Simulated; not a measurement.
# From contact to tunnelling in a linear Ba chain, part 4 of 5

Wanted: the passage from contact to tunnelling in a linear Ba chain.

DFT PBE, plane waves, PAW; relaxation of a chain's period (the session's first sound run).

So far, conductance of the junction (G₀): step 4 (the open system, stretch of the bond -0.2 Å) 1.94; step 5 (stretch of the bond 0.3 Å) 1.88; step 7 (stretch of the bond 0.7 Å) 1.47; step 8 (stretch of the bond 1.2 Å) 1.02.

## (9) The open system, stretch of the bond 1.8 Å

Level of this step: DFT PBE, plane waves, PAW; transmission of a junction in a chain.

The bond is now opened by 1.8 Å, the other bonds kept.

The cell differs from the one that the last finished run ended in (c 50.556 → 51.156 Å).

input.yaml

```yaml
crystal:
  lattice:
    - [12.0, 0.0, 0.0]
    - [0.0, 12.0, 0.0]
    - [0.0, 0.0, 51.1559640751]
  atoms:
    - { symbol: Ba, position: [0.5, 0.5, 0.0], spin: 0.35 }
    - { symbol: Ba, position: [0.5, 0.5, 0.080401124], spin: 0.35 }
    - { symbol: Ba, position: [0.5, 0.5, 0.160802248], spin: 0.35 }
    - { symbol: Ba, position: [0.5, 0.5, 0.241203372], spin: 0.35 }
    - { symbol: Ba, position: [0.5, 0.5, 0.321604496], spin: 0.35 }
    - { symbol: Ba, position: [0.5, 0.5, 0.40200562], spin: 0.35 }
    - { symbol: Ba, position: [0.5, 0.5, 0.517593257], spin: 0.35 }
    - { symbol: Ba, position: [0.5, 0.5, 0.59799438], spin: 0.35 }
    - { symbol: Ba, position: [0.5, 0.5, 0.678395504], spin: 0.35 }
    - { symbol: Ba, position: [0.5, 0.5, 0.758796628], spin: 0.35 }
    - { symbol: Ba, position: [0.5, 0.5, 0.839197752], spin: 0.35 }
    - { symbol: Ba, position: [0.5, 0.5, 0.919598876], spin: 0.35 }
magnetization:
  spin_polarized: true
kpoints:
  mp_grid: { grid: [1, 1, 3] }
scf:
  occupations: { method: fermi_dirac, width: 0.05 }
hamiltonian:
  xc: pbe
output:
  transmission:
    e_range: [-2, 2]
    de: 0.035
    kmesh: [1, 1]
    reduced_basis: true
    leads: [[11, 0]]
  dos: { projected: true, e_range: [-4, 3] }
  write_potential: true
  write_density: true
  volumetric_format: npy
  elf: true
```

Launch:

```sh
> dft run input.yaml --threads 8 --pin off --max-ram 16384MiB --backend cpu --events-out ev --progress --plain --runs-dir out
```

Numbers of over 12 decimals in the logs are rounded to 6 here.

Output:

```text
Engine: dft, aarch64-unknown-linux-gnu
Pseudopotentials: kind: paw
Pseudopotential: Ba, paw, valence charge 10, recommended cutoff 420 eV (normal), Ba.paw
Functional definition: PBE
  parameter kappa = 0.804
  parameter beta = 0.066725
  exchange = pbe_x(kappa = kappa, mu = beta*pi^2/3)
  correlation = pbe_c(beta = beta)
Crystal: 12 atoms, lattice volume = 7366.459 Å³
Basis set: ecut = 420 eV, 143883 PW (Γ)
Bands: 75, of which v1, the nominal top of the filled ones, is band 60 counted from 1 (59 counted from 0)
Symmetry: 16 space group operations
Space group: P4/mmm (ITA 123), of the structure as read, at distance tolerance 1.9e-4 Å
Magnetic group: BNS 123.339 (UNI 999), of the structure as read, at distance tolerance 1.9e-4 Å
k-points: 2 of 3
Non-local potential: Ba, projectors of the file, l = 0: 3, l = 1: 2, l = 2: 2, l = 3: 2
PAW form: soft (Blöchl's): semilocal exchange-correlation on the pseudo side does not see the compensation charge
PAW one-centre angular grid: Ba, 194 points (default); XC on 64 Gauss nodes
Initial density: superposition of atomic densities (neutral atoms: chi_scale 0, normalization atom)
Starting moments: Σ|m| = 4.2 μB on 12 of 12 sites
Initial wavefunctions: pseudopotential atomic-orbital guess
Functional: x = pbe(κ = 0.804, μ = 0.219515), c = pbe(β = 0.066725)
SCF iter   1: F=—  HF=-71378.652688 eV  |F-HF|=—  |Δ(HF+E_count)|=         —  Δρ=3.40e-3 (↑3.38e-3 ↓3.40e-3)  dr2=1.96e1  dr2_m=1.57e-1  M=2.793 μB ∫|m|=2.793 μB  β_m=0.30  ethr=3.10e-3  ⟨swp⟩=34.5  Hψ=3561  notcnv=0
preconditioner: auto → LDOS  [metal: Δε(μ)=0.060 eV  Ē_g=0.926 eV  σ=0.050 eV  W_gap=0.27  n_scr=330 (ndim 8)  ℏωp=2.1 eV  f_vac=0.650  D(μ)=55.71/eV (n_scr^D=182)]
spin=Collinear: LDOS preconditioning applied to the charge; magnetization (m = ρ↑ − ρ↓) channel mixes plain (no charge-response kernel on spin).
SCF iter   2: F=—  HF=-71377.699569 eV  |F-HF|=—  |Δ(HF+E_count)|=   9.53e-1  Δρ=2.71e-3 (↑2.71e-3 ↓2.54e-3)  dr2=1.17e1  dr2_m=7.84e-2  M=3.320 μB ∫|m|=3.321 μB  β_m=0.30  ethr=3.10e-3  ⟨swp⟩=1.0  Hψ=348  notcnv=0
SCF iter   3: F=—  HF=-71376.176399 eV  |F-HF|=—  |Δ(HF+E_count)|=    1.52e0  Δρ=1.25e-3 (↑1.25e-3 ↓1.05e-3)  dr2=1.90e0  dr2_m=4.46e-2  M=4.162 μB ∫|m|=4.164 μB  β_m=0.30  ethr=3.10e-3  ⟨swp⟩=6.5  Hψ=922  notcnv=0
SCF iter   4: F=—  HF=-71376.341816 eV  |F-HF|=—  |Δ(HF+E_count)|=   1.65e-1  Δρ=1.04e-3 (↑1.04e-3 ↓6.39e-4)  dr2=6.20e-1  dr2_m=2.88e-2  M=4.935 μB ∫|m|=4.938 μB  β_m=0.30  ethr=1.58e-3  ⟨swp⟩=2.5  Hψ=330  notcnv=0
SCF iter   5: F=—  HF=-71376.399407 eV  |F-HF|=—  |Δ(HF+E_count)|=   5.76e-2  Δρ=7.06e-4 (↑7.06e-4 ↓5.37e-4)  dr2=8.00e-2  dr2_m=2.14e-2  M=5.673 μB ∫|m|=5.681 μB  β_m=1.00  ethr=5.17e-4  ⟨swp⟩=3.0  Hψ=395  notcnv=0
SCF iter   6: F=—  HF=-71376.597199 eV  |F-HF|=—  |Δ(HF+E_count)|=   1.98e-1  Δρ=5.29e-4 (↑5.29e-4 ↓5.04e-4)  dr2=1.66e-1  dr2_m=1.46e-2  M=7.670 μB ∫|m|=7.704 μB  β_m=1.00  ethr=6.66e-5  ⟨swp⟩=6.0  Hψ=793  notcnv=0
SCF iter   7: F=—  HF=-71376.719570 eV  |F-HF|=—  |Δ(HF+E_count)|=   1.22e-1  Δρ=3.55e-4 (↑3.55e-4 ↓2.89e-4)  dr2=1.24e-1  dr2_m=3.67e-3  M=8.569 μB ∫|m|=8.632 μB  β_m=1.00  ethr=6.66e-5  ⟨swp⟩=31.2  Hψ=5380  notcnv=0
automatic band count: the SCF goes on with 87 bands, as 75 were too few: the levels above may hold too much charge
SCF iter   8: F=—  HF=-71376.740908 eV  |F-HF|=—  |Δ(HF+E_count)|=   2.13e-2  Δρ=2.32e-4 (↑2.32e-4 ↓1.99e-4)  dr2=6.62e-2  dr2_m=6.19e-4  M=8.867 μB ∫|m|=8.946 μB  β_m=0.30  ethr=6.66e-5  ⟨swp⟩=4.0  Hψ=506  notcnv=0  defer=1
Mixer restart at iter 8: flushing history
spin-set hold released at iteration 8 (site moments contracting): the magnetisation degrees of freedom join the quasi-Newton model from the next iteration; the mixer history was flushed
SCF iter   9: F=—  HF=-71376.744125 eV  |F-HF|=—  |Δ(HF+E_count)|=   3.22e-3  Δρ=1.72e-4 (↑1.72e-4 ↓1.63e-4)  dr2=3.53e-2  dr2_m=4.06e-4  M=8.894 μB ∫|m|=8.980 μB  β_m=0.65  ethr=5.51e-5  ⟨swp⟩=1.0  Hψ=348  notcnv=0
[...]
SCF iter  12: F=—  HF=-71376.753309 eV  |F-HF|=—  |Δ(HF+E_count)|=   3.17e-4  Δρ=3.98e-5 (↑3.98e-5 ↓1.90e-5)  dr2=2.55e-3  dr2_m=3.28e-5  M=9.039 μB ∫|m|=9.144 μB  β_m=0.96  ethr=7.30e-6  ⟨swp⟩=2.8  Hψ=375  notcnv=0  defer=1
SCF iter  13: F=—  HF=-71376.753448 eV  |F-HF|=—  |Δ(HF+E_count)|=   1.39e-4  Δρ=2.38e-5 (↑2.38e-5 ↓8.98e-6)  dr2=1.60e-3  dr2_m=9.75e-6  M=9.044 μB ∫|m|=9.151 μB  β_m=0.98  ethr=2.13e-6  ⟨swp⟩=2.8  Hψ=417  notcnv=0
[...]
SCF iter  17: F=—  HF=-71376.753876 eV  |F-HF|=—  |Δ(HF+E_count)|=   2.22e-6  Δρ=1.62e-6 (↑1.62e-6 ↓1.15e-6)  dr2=4.48e-6  dr2_m=5.74e-8  M=9.053 μB ∫|m|=9.163 μB  β_m=0.97  ethr=4.94e-9  ⟨swp⟩=4.0  Hψ=636  notcnv=0
SCF iter  18: F=—  HF=-71376.753876 eV  |F-HF|=—  |Δ(HF+E_count)|=   3.71e-7  Δρ=8.84e-7 (↑8.84e-7 ↓5.68e-7)  dr2=1.85e-6  dr2_m=1.55e-8  M=9.054 μB ∫|m|=9.164 μB  β_m=0.92  ethr=3.73e-9  ⟨swp⟩=2.5  Hψ=471  notcnv=0
SCF iter  19: F=—  HF=-71376.753877 eV  |F-HF|=—  |Δ(HF+E_count)|=   1.69e-7  Δρ=7.50e-7 (↑7.50e-7 ↓2.40e-7)  dr2=1.54e-6  dr2_m=9.25e-9  M=9.055 μB ∫|m|=9.164 μB  β_m=0.93  ethr=1.55e-9  ⟨swp⟩=2.5  Hψ=434  notcnv=0
SCF iter  20: F=—  HF=-71376.753877 eV  |F-HF|=—  |Δ(HF+E_count)|=   7.99e-9  Δρ=3.26e-7 (↑3.26e-7 ↓1.46e-7)  dr2=1.98e-7  dr2_m=1.80e-9  M=9.055 μB ∫|m|=9.165 μB  β_m=0.96  ethr=1.28e-9  ⟨swp⟩=1.0  Hψ=348  notcnv=0
SCF iter  21: F=-71376.753877 eV  HF=-71376.753877 eV  |F-HF|=6.26e-9  |Δ(HF+E_count)|=   7.83e-8  Δρ=1.50e-7 (↑1.50e-7 ↓7.76e-8)  dr2=1.11e-8  dr2_m=5.34e-10  M=9.055 μB ∫|m|=9.165 μB  ethr=8.33e-11  ⟨swp⟩=42.0  Hψ=1893  notcnv=0
SCF 1 converged in 21 iterations: F = -71376.753877 eV  dr2 = 1.11e-8
[...]
transmission: 128 of 768 steps passed
transmission: 192 of 768 steps passed
[...]
transmission: 576 of 768 steps passed
```

The job ended after 13 min (8 threads of Arm Neoverse V2, shared host; peak memory 12 GiB).

The run was cut off at the time limit after its SCF cycle had converged; no result of it is taken.

## (10) Transmission between the leads, stretch of the bond 2.5 Å

The bond is now opened by 2.5 Å, the other bonds kept.

The cell differs from the one that the last finished run ended in (c 50.556 → 51.856 Å).

input.yaml

```yaml
crystal:
  lattice:
    - [12.0, 0.0, 0.0]
    - [0.0, 12.0, 0.0]
    - [0.0, 0.0, 51.8559640751]
  atoms:
    - { symbol: Ba, position: [0.5, 0.5, 0.0], spin: 0.35 }
    - { symbol: Ba, position: [0.5, 0.5, 0.079315795], spin: 0.35 }
    - { symbol: Ba, position: [0.5, 0.5, 0.15863159], spin: 0.35 }
    - { symbol: Ba, position: [0.5, 0.5, 0.237947384], spin: 0.35 }
    - { symbol: Ba, position: [0.5, 0.5, 0.317263179], spin: 0.35 }
    - { symbol: Ba, position: [0.5, 0.5, 0.396578974], spin: 0.35 }
    - { symbol: Ba, position: [0.5, 0.5, 0.524105231], spin: 0.35 }
    - { symbol: Ba, position: [0.5, 0.5, 0.603421026], spin: 0.35 }
    - { symbol: Ba, position: [0.5, 0.5, 0.682736821], spin: 0.35 }
    - { symbol: Ba, position: [0.5, 0.5, 0.762052616], spin: 0.35 }
    - { symbol: Ba, position: [0.5, 0.5, 0.84136841], spin: 0.35 }
    - { symbol: Ba, position: [0.5, 0.5, 0.920684205], spin: 0.35 }
magnetization:
  spin_polarized: true
kpoints:
  mp_grid: { grid: [1, 1, 3] }
scf:
  occupations: { method: fermi_dirac, width: 0.05 }
hamiltonian:
  xc: pbe
output:
  transmission:
    e_range: [-2, 2]
    de: 0.035
    kmesh: [1, 1]
    reduced_basis: true
    leads: [[11, 0]]
  dos: { projected: true, e_range: [-4, 3] }
  write_potential: true
  write_density: true
  volumetric_format: npy
```

Output:

```text
Engine: dft, aarch64-unknown-linux-gnu
Pseudopotentials: kind: paw
Pseudopotential: Ba, paw, valence charge 10, recommended cutoff 420 eV (normal), Ba.paw
Functional definition: PBE
  parameter kappa = 0.804
  parameter beta = 0.066725
  exchange = pbe_x(kappa = kappa, mu = beta*pi^2/3)
  correlation = pbe_c(beta = beta)
Crystal: 12 atoms, lattice volume = 7467.259 Å³
Basis set: ecut = 420 eV, 145869 PW (Γ)
Bands: 75, of which v1, the nominal top of the filled ones, is band 60 counted from 1 (59 counted from 0)
Symmetry: 16 space group operations
Space group: P4/mmm (ITA 123), of the structure as read, at distance tolerance 2.0e-4 Å
Magnetic group: BNS 123.339 (UNI 999), of the structure as read, at distance tolerance 2.0e-4 Å
k-points: 2 of 3
Non-local potential: Ba, projectors of the file, l = 0: 3, l = 1: 2, l = 2: 2, l = 3: 2
PAW form: soft (Blöchl's): semilocal exchange-correlation on the pseudo side does not see the compensation charge
PAW one-centre angular grid: Ba, 194 points (default); XC on 64 Gauss nodes
Initial density: superposition of atomic densities (neutral atoms: chi_scale 0, normalization atom)
Starting moments: Σ|m| = 4.2 μB on 12 of 12 sites
Initial wavefunctions: pseudopotential atomic-orbital guess
Functional: x = pbe(κ = 0.804, μ = 0.219515), c = pbe(β = 0.066725)
SCF iter   1: F=—  HF=-71378.606302 eV  |F-HF|=—  |Δ(HF+E_count)|=         —  Δρ=3.41e-3 (↑3.38e-3 ↓3.41e-3)  dr2=2.09e1  dr2_m=1.57e-1  M=2.814 μB ∫|m|=2.814 μB  β_m=0.30  ethr=3.10e-3  ⟨swp⟩=33.8  Hψ=3525  notcnv=0
preconditioner: auto → LDOS  [metal: Δε(μ)=0.043 eV  Ē_g=0.927 eV  σ=0.050 eV  W_gap=0.21  n_scr=330 (ndim 8)  ℏωp=2.1 eV  f_vac=0.652  D(μ)=56.26/eV (n_scr^D=182)]
spin=Collinear: LDOS preconditioning applied to the charge; magnetization (m = ρ↑ − ρ↓) channel mixes plain (no charge-response kernel on spin).
SCF iter   2: F=—  HF=-71377.618125 eV  |F-HF|=—  |Δ(HF+E_count)|=   9.88e-1  Δρ=2.71e-3 (↑2.71e-3 ↓2.55e-3)  dr2=1.25e1  dr2_m=7.86e-2  M=3.310 μB ∫|m|=3.310 μB  β_m=0.30  ethr=3.10e-3  ⟨swp⟩=1.0  Hψ=348  notcnv=0
SCF iter   3: F=—  HF=-71376.076898 eV  |F-HF|=—  |Δ(HF+E_count)|=    1.54e0  Δρ=1.26e-3 (↑1.26e-3 ↓1.06e-3)  dr2=2.04e0  dr2_m=4.49e-2  M=4.171 μB ∫|m|=4.173 μB  β_m=0.30  ethr=3.10e-3  ⟨swp⟩=6.2  Hψ=917  notcnv=0
SCF iter   4: F=—  HF=-71376.259694 eV  |F-HF|=—  |Δ(HF+E_count)|=   1.83e-1  Δρ=1.06e-3 (↑1.06e-3 ↓6.37e-4)  dr2=6.48e-1  dr2_m=2.89e-2  M=4.927 μB ∫|m|=4.929 μB  β_m=0.30  ethr=1.70e-3  ⟨swp⟩=3.0  Hψ=344  notcnv=0
SCF iter   5: F=—  HF=-71376.300190 eV  |F-HF|=—  |Δ(HF+E_count)|=   4.05e-2  Δρ=7.24e-4 (↑7.24e-4 ↓5.27e-4)  dr2=1.04e-1  dr2_m=2.16e-2  M=5.676 μB ∫|m|=5.684 μB  β_m=0.30  ethr=5.40e-4  ⟨swp⟩=2.8  Hψ=386  notcnv=0
SCF iter   6: F=—  HF=-71376.361922 eV  |F-HF|=—  |Δ(HF+E_count)|=   6.17e-2  Δρ=5.78e-4 (↑5.78e-4 ↓5.48e-4)  dr2=3.53e-2  dr2_m=1.89e-2  M=6.432 μB ∫|m|=6.447 μB  β_m=1.00  ethr=8.63e-5  ⟨swp⟩=3.5  Hψ=451  notcnv=0
SCF iter   7: F=—  HF=-71376.556961 eV  |F-HF|=—  |Δ(HF+E_count)|=   1.95e-1  Δρ=4.40e-4 (↑4.40e-4 ↓3.82e-4)  dr2=7.93e-2  dr2_m=1.02e-2  M=8.056 μB ∫|m|=8.108 μB  β_m=1.00  ethr=2.94e-5  ⟨swp⟩=7.2  Hψ=842  notcnv=0  defer=1
SCF iter   8: F=—  HF=-71376.634067 eV  |F-HF|=—  |Δ(HF+E_count)|=   7.71e-2  Δρ=2.87e-4 (↑2.87e-4 ↓1.80e-4)  dr2=7.04e-2  dr2_m=2.02e-3  M=8.680 μB ∫|m|=8.771 μB  β_m=1.00  ethr=2.94e-5  ⟨swp⟩=4.2  Hψ=683  notcnv=0
SCF iter   9: F=—  HF=-71376.648870 eV  |F-HF|=—  |Δ(HF+E_count)|=   1.48e-2  Δρ=2.38e-4 (↑2.38e-4 ↓1.47e-4)  dr2=6.56e-2  dr2_m=4.94e-4  M=8.916 μB ∫|m|=9.024 μB  β_m=0.30  ethr=2.94e-5  ⟨swp⟩=1.8  Hψ=358  notcnv=0
Mixer restart at iter 9: flushing history
spin-set hold released at iteration 9 (site moments contracting): the magnetisation degrees of freedom join the quasi-Newton model from the next iteration; the mixer history was flushed
[...]
SCF iter  13: F=—  HF=-71376.650046 eV  |F-HF|=—  |Δ(HF+E_count)|=   2.34e-4  Δρ=1.59e-5 (↑1.48e-5 ↓1.59e-5)  dr2=1.18e-4  dr2_m=5.53e-6  M=9.010 μB ∫|m|=9.159 μB  β_m=0.87  ethr=4.41e-6  ⟨swp⟩=2.0  Hψ=335  notcnv=0
[...]
SCF iter  18: F=—  HF=-71376.650642 eV  |F-HF|=—  |Δ(HF+E_count)|=   2.09e-6  Δρ=1.23e-6 (↑1.23e-6 ↓1.01e-6)  dr2=1.28e-6  dr2_m=4.94e-8  M=9.029 μB ∫|m|=9.178 μB  β_m=0.98  ethr=2.59e-9  ⟨swp⟩=4.0  Hψ=524  notcnv=0
SCF iter  19: F=—  HF=-71376.650643 eV  |F-HF|=—  |Δ(HF+E_count)|=   9.48e-7  Δρ=5.53e-7 (↑5.19e-7 ↓5.53e-7)  dr2=4.12e-7  dr2_m=1.04e-8  M=9.031 μB ∫|m|=9.180 μB  β_m=0.99  ethr=1.07e-9  ⟨swp⟩=7.2  Hψ=917  notcnv=0
SCF iter  20: F=—  HF=-71376.650643 eV  |F-HF|=—  |Δ(HF+E_count)|=   8.46e-8  Δρ=3.06e-7 (↑3.06e-7 ↓2.58e-7)  dr2=4.46e-8  dr2_m=2.34e-9  M=9.031 μB ∫|m|=9.180 μB  β_m=0.92  ethr=8.33e-11  ⟨swp⟩=14.0  Hψ=1551  notcnv=0
SCF iter  21: F=—  HF=-71376.650643 eV  |F-HF|=—  |Δ(HF+E_count)|=   2.26e-8  Δρ=1.75e-7 (↑1.75e-7 ↓1.30e-7)  dr2=2.28e-8  dr2_m=7.88e-10  M=9.032 μB ∫|m|=9.180 μB  β_m=0.96  ethr=3.72e-11  ⟨swp⟩=4.0  Hψ=697  notcnv=0
SCF iter  22: F=-71376.650643 eV  HF=-71376.650643 eV  |F-HF|=1.02e-9  |Δ(HF+E_count)|=   8.96e-9  Δρ=6.48e-8 (↑6.48e-8 ↓6.30e-8)  dr2=3.60e-9  dr2_m=1.47e-10  M=9.032 μB ∫|m|=9.180 μB  ethr=1.90e-11  ⟨swp⟩=4.5  Hψ=631  notcnv=0
SCF 1 converged in 22 iterations: F = -71376.650643 eV  dr2 = 3.60e-9
[...]
transmission: 130 of 780 steps passed
transmission: 195 of 780 steps passed
transmission: 260 of 780 steps passed
transmission: 325 of 780 steps passed
```

It took 8.5 min on 8 threads; peak memory 12 GiB.

The run was cut off at the time limit after its SCF cycle had converged; no result of it is taken.

[end of part 4 of 5]

[Logs are printed without paths, hosts, clocks, repeated set-up lines and the standing remarks that a program may print on its own settings, such as how far it seeks lower states.]

[Hosts, paths, dates, database ids (printed as entryN), source tags and the programs' standing remarks are cut or masked in the printed files.]
